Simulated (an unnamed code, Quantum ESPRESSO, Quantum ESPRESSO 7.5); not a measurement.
**From contact to tunnelling: a Al chain with one bond drawn out**

Wanted: T at the Fermi level along a series, and its decay constant, for a Al chain with one bond drawn out.

Method: plane-wave DFT, LDA, GBRV ultrasoft pseudopotentials (cross-check by the unnamed code with PAW datasets), in Quantum ESPRESSO 7.5.

Most raw output is cut from this account.

## Step 1: Starting point

The cell holds 12 atoms: 12 Al. Cell: a = 7.500 Å, b = 7.500 Å, c = 29.100 Å, α = 90.0°, β = 90.0°, γ = 90.0°. Regions: left lead, 6 atoms (6 Al); right lead, 6 atoms (6 Al). Vacuum lies along a and b. The structure is stacked along c, and the current runs across the ab planes.

## Step 2: Ground state, 0.3 Å

One periodic cell holds a stretch of lead, the junction and more lead; the atoms stay as built.

The input, j0.scf.in:

```
&control
  prefix = 'j0.scf'
  outdir = './out'
  pseudo_dir = './pseudo'
  calculation = 'scf'
  tprnfor = .true.
/
&system
  ibrav = 0
  nat = 12
  ntyp = 1
  ecutwfc = 34
  ecutrho = 170
  occupations = 'smearing'
  smearing = 'mv'
  degauss = 0.01
/
&electrons
  conv_thr = 1e-07
  mixing_beta = 0.25
  electron_maxstep = 120
  mixing_mode = 'local-TF'
/
ATOMIC_SPECIES
  Al  26.9815  al_lda_v1.uspp.F.UPF
CELL_PARAMETERS angstrom
  7.50000000000000 0.00000000000000 0.00000000000000
  0.00000000000000 7.50000000000000 0.00000000000000
  0.00000000000000 0.00000000000000 29.10000000000000
ATOMIC_POSITIONS crystal
  Al  0.500000000000 0.500000000000 0.000000000000
  Al  0.500000000000 0.500000000000 0.082474226804
  Al  0.500000000000 0.500000000000 0.164948453608
  Al  0.500000000000 0.500000000000 0.247422680412
  Al  0.500000000000 0.500000000000 0.329896907216
  Al  0.500000000000 0.500000000000 0.412371134021
  Al  0.500000000000 0.500000000000 0.505154639175
  Al  0.500000000000 0.500000000000 0.587628865979
  Al  0.500000000000 0.500000000000 0.670103092784
  Al  0.500000000000 0.500000000000 0.752577319588
  Al  0.500000000000 0.500000000000 0.835051546392
  Al  0.500000000000 0.500000000000 0.917525773196
K_POINTS automatic
  1 1 3 0 0 0
```

Command:

```sh
$ OMP_NUM_THREADS=1 mpirun -n 4 pw.x -nk 1 -in j0.scf.in > j0.scf.out
```

This step gave:

| Quantity | Value |
| --- | --- |
| free energy | -1058.3731 eV |
| Fermi energy | -2.676 eV |

The run needed 23 iterations to bring the estimated error under 1e-07 Ry; the largest force on any atom, held or free, is 1.37 eV/Å.

## Step 3: Transmission with pwcond.x, 0.3 Å

prefixt takes both regions from one run: the lead from 0 to bdl, the scattering region from bdl to bds (units of alat). ikind = 1 puts the same lead on both sides. The program's T_tot counts both spins in a run without spin; the tables below give T per spin.

The input, j0.cond.in:

```
&inputcond
  outdir = './out'
  prefixt = 'j0.scf'
  tran_file = 'j0.cond.dat'
  bdl = 0.6400000000
  bds = 3.8800000000
  ikind = 1
  ewind = 4.0
  epsproj = 1e-05
  nz1 = 7
  energy0 = 2.0
  denergy = -0.1
/
1
  0.00000000 0.00000000 1.00000000
41
```

Command:

```sh
$ OMP_NUM_THREADS=1 mpirun -n 4 pwcond.x -in j0.cond.in > j0.cond.out
```

Read from the output:

```
lead channels at the Fermi level, one spin : 2
transmission at the Fermi level, one spin  : 1.944
conductance                                : 1.944 G₀
```

Per spin. Open channels against energy, zero at the Fermi level:

```
energy (eV)  open channels
      -2.00              1
      -1.90              1
      -1.70              1
      -1.60              1
      -1.40              1
      -1.30              1
      -1.20              0
      -1.00              0
      -0.90              0
      -0.80              0
      -0.60              0
      -0.50              0
      -0.30              2
      -0.20              2
      -0.10              2
       0.00              2
       0.10              2
       0.20              2
       0.30              2
       0.50              2
       0.60              2
       0.80              3
       0.90              3
       1.00              3
       1.20              3
       1.30              3
       1.40              3
       1.60              3
       1.70              3
       1.90              3
       2.00              3
```

Per spin. The transmission by energy, zero at the Fermi level:

energy (eV), transmission and a bar:
```
    -2.00       0.99 ###########
    -1.90       0.99 ###########
    -1.70       0.99 ###########
    -1.60       1.00 ###########
    -1.40       1.00 ###########
    -1.30       1.00 ###########
    -1.20       0.00 
    -1.00       0.00 
    -0.90       0.00 
    -0.80       0.00 
    -0.60       0.00 
    -0.50       0.00 
    -0.30       1.74 ###################
    -0.20       1.86 ####################
    -0.10       1.93 #####################
     0.00       1.94 #####################
     0.10       1.92 #####################
     0.20       1.88 ####################
     0.30       1.85 ####################
     0.50       1.83 ####################
     0.60       1.82 ####################
     0.80       1.95 #####################
     0.90       2.29 #########################
     1.00       2.43 ##########################
     1.20       2.56 ############################
     1.30       2.61 ############################
     1.40       2.64 #############################
     1.60       2.70 #############################
     1.70       2.72 ##############################
     1.90       2.75 ##############################
     2.00       2.76 ##############################
```

## Step 4: The same in the unnamed code, 0.3 Å

A second code with its own PAW datasets, on the same atoms.

Level of this step: plane-wave DFT, LDA, unnamed-code PAW (unnamed code).

The input, input.yaml:

```yaml
crystal:
  lattice:
    - [7.5, 0.0, 0.0]
    - [0.0, 7.5, 0.0]
    - [0.0, 0.0, 29.1]
  atoms:
    - { symbol: Al, position: [0.5, 0.5, 0.0] }
    - { symbol: Al, position: [0.5, 0.5, 0.0824742268] }
    - { symbol: Al, position: [0.5, 0.5, 0.1649484536] }
    - { symbol: Al, position: [0.5, 0.5, 0.2474226804] }
    - { symbol: Al, position: [0.5, 0.5, 0.3298969072] }
    - { symbol: Al, position: [0.5, 0.5, 0.412371134] }
    - { symbol: Al, position: [0.5, 0.5, 0.5051546392] }
    - { symbol: Al, position: [0.5, 0.5, 0.587628866] }
    - { symbol: Al, position: [0.5, 0.5, 0.6701030928] }
    - { symbol: Al, position: [0.5, 0.5, 0.7525773196] }
    - { symbol: Al, position: [0.5, 0.5, 0.8350515464] }
    - { symbol: Al, position: [0.5, 0.5, 0.9175257732] }
kpoints:
  mp_grid: { grid: [1, 1, 4] }
hamiltonian:
  xc: lda
scf:
  occupations: { method: fermi_dirac, width: 0.1 }
  convergence: { dr2_threshold: 1.0e-08 }
output:
  transmission:
    leads: [[0, 1]]
    e_range: [-2.0, 2.0]
    de: 0.05
    kmesh: [1, 1]
    reduced_basis: true
  write_potential: true
  write_density: true
  volumetric_format: npy
```

Command:

```sh
$ dft run input.yaml --threads 4 --pin off --max-ram 8192MiB --backend cpu --events-out ev --progress --plain --runs-dir out
```

Run time: 23 s. Hardware: 4 threads; peak memory 1.4 GiB.

This step gave:

```
free energy                                  : -6128.3338 eV
energy at zero smearing                      : -6128.0483 eV
smearing term TS                             : 0.5710 eV
Fermi energy                                 : -2.627 eV
symmetry operations                          : 16
transmission at the Fermi level, one spin    : 1.913
step of the lead's Hamiltonian over a period : 3.7 meV
```

Per spin. The transmission by energy, zero at the Fermi level:

```
energy (eV)  transmission
      -2.00         0.986
      -1.85         0.991
      -1.70         0.996
      -1.60         0.999
      -1.45         0.999
      -1.30         0.945
      -1.15             0
      -1.05             0
      -0.90             0
      -0.75             0
      -0.60             0
      -0.50             0
      -0.35          1.69
      -0.20          1.87
      -0.05          1.91
       0.00          1.91
       0.05          1.91
       0.20          1.88
       0.35          1.86
       0.50          1.83
       0.60          1.83
       0.75          1.82
       0.90          2.33
       1.05          2.51
       1.15          2.58
       1.30          2.64
       1.45          2.68
       1.60          2.71
       1.70          2.72
       1.85          2.74
       2.00          2.76
```

Per spin. The open channels by energy, zero at the Fermi level:

```
energy (eV)  open channels
      -2.00              1
      -1.85              1
      -1.70              1
      -1.60              1
      -1.45              1
      -1.30              1
      -1.15              0
      -1.05              0
      -0.90              0
      -0.75              0
      -0.60              0
      -0.50              0
      -0.35              2
      -0.20              2
      -0.05              2
       0.00              2
       0.05              2
       0.20              2
       0.35              2
       0.50              2
       0.60              2
       0.75              2
       0.90              3
       1.05              3
       1.15              3
       1.30              3
       1.45              3
       1.60              3
       1.70              3
       1.85              3
       2.00              3
```

The unnamed code finds T = 1.91 against pwcond's 1.94.

## Step 5: Self-consistent run, 0.8 Å

Level of this step: plane-wave DFT, LDA, GBRV ultrasoft pseudopotentials (Quantum ESPRESSO 7.5).

The input, j1.scf.in:

```
&control
  prefix = 'j1.scf'
  outdir = './out'
  pseudo_dir = './pseudo'
  calculation = 'scf'
  tprnfor = .true.
/
&system
  ibrav = 0
  nat = 12
  ntyp = 1
  ecutwfc = 34
  ecutrho = 170
  occupations = 'smearing'
  smearing = 'mv'
  degauss = 0.01
/
&electrons
  conv_thr = 1e-07
  mixing_beta = 0.25
  electron_maxstep = 120
  mixing_mode = 'local-TF'
/
ATOMIC_SPECIES
  Al  26.9815  al_lda_v1.uspp.F.UPF
CELL_PARAMETERS angstrom
  7.50000000000000 0.00000000000000 0.00000000000000
  0.00000000000000 7.50000000000000 0.00000000000000
  0.00000000000000 0.00000000000000 29.60000000000000
ATOMIC_POSITIONS crystal
  Al  0.500000000000 0.500000000000 0.000000000000
  Al  0.500000000000 0.500000000000 0.081081081081
  Al  0.500000000000 0.500000000000 0.162162162162
  Al  0.500000000000 0.500000000000 0.243243243243
  Al  0.500000000000 0.500000000000 0.324324324324
  Al  0.500000000000 0.500000000000 0.405405405405
  Al  0.500000000000 0.500000000000 0.513513513514
  Al  0.500000000000 0.500000000000 0.594594594595
  Al  0.500000000000 0.500000000000 0.675675675676
  Al  0.500000000000 0.500000000000 0.756756756757
  Al  0.500000000000 0.500000000000 0.837837837838
  Al  0.500000000000 0.500000000000 0.918918918919
K_POINTS automatic
  1 1 3 0 0 0
```

Command:

```sh
$ OMP_NUM_THREADS=1 mpirun -n 4 pw.x -nk 1 -in j1.scf.in > j1.scf.out
```

Read from the output:

| Property | Result |
| --- | --- |
| free energy | -1057.5364 eV |
| Fermi energy | -2.678 eV |

## Step 6: The open system, 0.8 Å

The input, j1.cond.in:

```
&inputcond
  outdir = './out'
  prefixt = 'j1.scf'
  tran_file = 'j1.cond.dat'
  bdl = 0.6400000000
  bds = 3.9466666667
  ikind = 1
  ewind = 4.0
  epsproj = 1e-05
  nz1 = 7
  energy0 = 2.0
  denergy = -0.1
/
1
  0.00000000 0.00000000 1.00000000
41
```

Command:

```sh
$ OMP_NUM_THREADS=1 mpirun -n 4 pwcond.x -in j1.cond.in > j1.cond.out
```

This step gave:

| Item | Value |
| --- | --- |
| transmission at the Fermi level, one spin | 1.536 |
| conductance | 1.536 G₀ |

Per spin. Table of transmission by energy, zero at the Fermi level:

energy (eV), transmission and a bar:
```
    -2.00       0.80 #############
    -1.90       0.82 #############
    -1.80       0.84 ##############
    -1.70       0.86 ##############
    -1.60       0.87 ##############
    -1.50       0.88 ##############
    -1.40       0.88 ##############
    -1.20       0.00 
    -1.10       0.00 
    -1.00       0.00 
    -0.90       0.00 
    -0.80       0.00 
    -0.70       0.00 
    -0.60       0.00 
    -0.50       0.00 
    -0.40       0.00 
    -0.30       0.75 ############
    -0.20       1.12 ##################
    -0.10       1.45 #######################
     0.00       1.54 #########################
     0.10       1.40 #######################
     0.20       1.22 ####################
     0.30       1.11 ##################
     0.40       1.06 #################
     0.50       1.05 #################
     0.60       1.04 #################
     0.70       1.03 #################
     0.80       1.06 #################
     0.90       1.15 ###################
     1.00       1.23 ####################
     1.10       1.26 ####################
     1.20       1.35 ######################
     1.40       1.54 #########################
     1.50       1.61 ##########################
     1.60       1.68 ###########################
     1.70       1.74 ############################
     1.80       1.78 #############################
     1.90       1.82 #############################
     2.00       1.85 ##############################
```

T goes from 1.94 to 1.54, a factor of 1.3.

## Step 7: Cross-check with the unnamed code, 0.8 Å

Level of this step: plane-wave DFT, LDA, unnamed-code PAW (unnamed code).

The input, input.yaml:

```yaml
crystal:
  lattice:
    - [7.5, 0.0, 0.0]
    - [0.0, 7.5, 0.0]
    - [0.0, 0.0, 29.6]
  atoms:
    - { symbol: Al, position: [0.5, 0.5, 0.0] }
    - { symbol: Al, position: [0.5, 0.5, 0.0810810811] }
    - { symbol: Al, position: [0.5, 0.5, 0.1621621622] }
    - { symbol: Al, position: [0.5, 0.5, 0.2432432432] }
    - { symbol: Al, position: [0.5, 0.5, 0.3243243243] }
    - { symbol: Al, position: [0.5, 0.5, 0.4054054054] }
    - { symbol: Al, position: [0.5, 0.5, 0.5135135135] }
    - { symbol: Al, position: [0.5, 0.5, 0.5945945946] }
    - { symbol: Al, position: [0.5, 0.5, 0.6756756757] }
    - { symbol: Al, position: [0.5, 0.5, 0.7567567568] }
    - { symbol: Al, position: [0.5, 0.5, 0.8378378378] }
    - { symbol: Al, position: [0.5, 0.5, 0.9189189189] }
kpoints:
  mp_grid: { grid: [1, 1, 4] }
hamiltonian:
  xc: lda
scf:
  occupations: { method: fermi_dirac, width: 0.1 }
  convergence: { dr2_threshold: 1.0e-08 }
output:
  transmission:
    leads: [[0, 1]]
    e_range: [-2.0, 2.0]
    de: 0.05
    kmesh: [1, 1]
    reduced_basis: true
  write_potential: true
  write_density: true
  volumetric_format: npy
  elf: true
```

Command:

```sh
$ dft run input.yaml --threads 4 --pin off --max-ram 8192MiB --backend cpu --events-out ev --progress --plain --runs-dir out
```

Elapsed: 29 s, on 4 threads; peak memory 1.4 GiB; 1.7 min of CPU time.

Numbers from this step:

```
free energy                                  : -6127.5428 eV
energy at zero smearing                      : -6127.2136 eV
smearing term TS                             : 0.6583 eV
Fermi energy                                 : -2.627 eV
transmission at the Fermi level, one spin    : 1.339
step of the lead's Hamiltonian over a period : 8 meV
```

Per spin. Table of transmission by energy, zero at the Fermi level:

```
energy (eV)  transmission
     -2.000         0.776
     -1.800         0.814
     -1.600         0.856
     -1.400         0.899
     -1.350         0.905
     -1.200             0
     -1.000             0
     -0.800             0
     -0.600             0
     -0.400        0.0382
     -0.200          1.08
      0.000          1.34
      0.200          1.22
      0.400          1.09
      0.600          1.04
      0.800          1.08
      1.000          1.31
      1.200          1.47
      1.400          1.59
      1.600          1.69
      1.800          1.77
      2.000          1.84
```

The unnamed code finds T = 1.34 against pwcond's 1.54.

## Step 8: Ground state, 1.4 Å

Level of this step: plane-wave DFT, LDA, GBRV ultrasoft pseudopotentials (Quantum ESPRESSO 7.5).

The input, j2.scf.in:

```
&control
  prefix = 'j2.scf'
  outdir = './out'
  pseudo_dir = './pseudo'
  calculation = 'scf'
  tprnfor = .true.
/
&system
  ibrav = 0
  nat = 12
  ntyp = 1
  ecutwfc = 34
  ecutrho = 170
  occupations = 'smearing'
  smearing = 'mv'
  degauss = 0.01
/
&electrons
  conv_thr = 1e-07
  mixing_beta = 0.25
  electron_maxstep = 120
  mixing_mode = 'local-TF'
/
ATOMIC_SPECIES
  Al  26.9815  al_lda_v1.uspp.F.UPF
CELL_PARAMETERS angstrom
  7.50000000000000 0.00000000000000 0.00000000000000
  0.00000000000000 7.50000000000000 0.00000000000000
  0.00000000000000 0.00000000000000 30.20000000000000
ATOMIC_POSITIONS crystal
  Al  0.500000000000 0.500000000000 0.000000000000
  Al  0.500000000000 0.500000000000 0.079470198675
  Al  0.500000000000 0.500000000000 0.158940397351
  Al  0.500000000000 0.500000000000 0.238410596026
  Al  0.500000000000 0.500000000000 0.317880794702
  Al  0.500000000000 0.500000000000 0.397350993377
  Al  0.500000000000 0.500000000000 0.523178807947
  Al  0.500000000000 0.500000000000 0.602649006623
  Al  0.500000000000 0.500000000000 0.682119205298
  Al  0.500000000000 0.500000000000 0.761589403974
  Al  0.500000000000 0.500000000000 0.841059602649
  Al  0.500000000000 0.500000000000 0.920529801325
K_POINTS automatic
  1 1 3 0 0 0
```

Command:

```sh
$ OMP_NUM_THREADS=1 mpirun -n 4 pw.x -nk 1 -in j2.scf.in > j2.scf.out
```

Numbers from this step:

```
free energy  : -1056.9190 eV
Fermi energy : -2.695 eV
```

## Step 9: The open system, 1.4 Å

The input, j2.cond.in:

```
&inputcond
  outdir = './out'
  prefixt = 'j2.scf'
  tran_file = 'j2.cond.dat'
  bdl = 0.6400000000
  bds = 4.0266666667
  ikind = 1
  ewind = 4.0
  epsproj = 1e-05
  nz1 = 7
  energy0 = 2.0
  denergy = -0.1
/
1
  0.00000000 0.00000000 1.00000000
41
```

Command:

```sh
$ OMP_NUM_THREADS=1 mpirun -n 4 pwcond.x -in j2.cond.in > j2.cond.out
```

Read from the output:

| Item | Value |
| --- | --- |
| transmission at the Fermi level, one spin | 0.4545 |
| conductance | 0.4545 G₀ |

Per spin. The transmission by energy, zero at the Fermi level:

energy (eV), transmission and a bar:
```
    -2.00      0.239 #########
    -1.90      0.246 #########
    -1.80      0.249 #########
    -1.70      0.248 #########
    -1.60      0.241 #########
    -1.50      0.221 ########
    -1.40      0.179 ######
    -1.20      0.000 
    -1.10      0.000 
    -1.00      0.000 
    -0.90      0.000 
    -0.80      0.000 
    -0.70      0.000 
    -0.60      0.000 
    -0.50      0.000 
    -0.40      0.000 
    -0.30      0.017 #
    -0.20      0.137 #####
    -0.10      0.363 #############
     0.00      0.455 ################
     0.10      0.391 ##############
     0.20      0.310 ###########
     0.30      0.261 #########
     0.40      0.238 ########
     0.50      0.235 ########
     0.60      0.243 #########
     0.70      0.258 #########
     0.80      0.275 ##########
     0.90      0.335 ############
     1.00      0.388 ##############
     1.10      0.435 ###############
     1.20      0.480 #################
     1.40      0.569 ####################
     1.50      0.615 ######################
     1.60      0.661 #######################
     1.70      0.708 #########################
     1.80      0.754 ###########################
     1.90      0.800 ############################
     2.00      0.845 ##############################
```

T goes from 1.54 to 0.455, a factor of 3.4.

(Part 1 of 2 ends here.)

[Logs are printed without paths, hosts, clocks, repeated set-up lines and the standing remarks that a program may print on its own settings, such as how far it seeks lower states.]

[Hosts, paths, dates, database ids (printed as entryN), source tags and the programs' standing remarks are cut or masked in the printed files.]

[Maps of the electrostatic potential energy from the unnamed code leave out the sawtooth potential of an applied field or a dipole correction, so their vacuum need not be flat; planar profiles and work functions include it.]
